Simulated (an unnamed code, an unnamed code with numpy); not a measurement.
Entries from a set of simulations; values are calculated unless marked as measured.

```cif
data_gaas
_symmetry_space_group_name_H-M 'F-43m'
_symmetry_Int_Tables_number 216
_cell_length_a 5.6653
_cell_length_b 5.6653
_cell_length_c 5.6653
_cell_angle_alpha 90.000
_cell_angle_beta 90.000
_cell_angle_gamma 90.000
_cell_volume 181.83
loop_
_atom_site_label
_atom_site_type_symbol
_atom_site_symmetry_multiplicity
_atom_site_Wyckoff_symbol
_atom_site_fract_x
_atom_site_fract_y
_atom_site_fract_z
_atom_site_occupancy
Ga1 Ga 4 a 0.00000 0.00000 0.00000 1
As1 As 4 d 0.25000 0.25000 0.75000 1
_calc_subject 'Band extrema and thermoelectric coefficients of GaAs'
_calc_method 'DFT r2SCAN, scalar-relativistic, plane waves, PAW; PAW set soft_1'
_calc_program 'unnamed code and the unnamed code with numpy post-processing'
_calc_settings_of_one_run 'cutoff 500 eV, 8×8×8 k-mesh, fixed occupations, PAW set soft 1'
_calc_cost '7 runs, 55 s in all on 4 threads of Intel Xeon at 2.50GHz (Skylake/Cascade Lake), shared host (the runs of this entry)'
_calc_notes 'The valence top is 3-fold degenerate, so holes have several branches whose masses depend on direction. Spin–orbit coupling, left out here, would split a branch off, which lowers the hole density of states and the p-type Seebeck coefficient. Semilocal functionals usually give gaps that are too small, and light masses that are too light along with them. Spin–orbit coupling is left out, which can shift and split bands of the heavier elements.'
_calc_gap '0.970 eV, direct'
_calc_valence_band_maximum 'Γ'
_calc_conduction_band_minimum 'Γ'
_calc_electron_masses_m '0.0512, 0.0512, 0.0512'
_calc_hole_masses_along_100_from_the_top_branch_down_m '0.341, 0.341, 0.0507'
_calc_hole_masses_along_111_from_the_top_branch_down_m '0.794, 0.794, 0.0434'
_calc_seebeck_coefficient_at_300_k_p_type_1e19_cm_minus3_x_y_z '340, 340, 340 µV/K'
```

[Launcher and loader lines and one remark on files are left out of these logs.]

[Logs are printed without paths, hosts, clocks, repeated set-up lines and the standing remarks that a program may print on its own settings, such as how far it seeks lower states.]

[Hosts, paths, dates, database ids (printed as entryN), source tags and the programs' standing remarks are cut or masked in the printed files.]
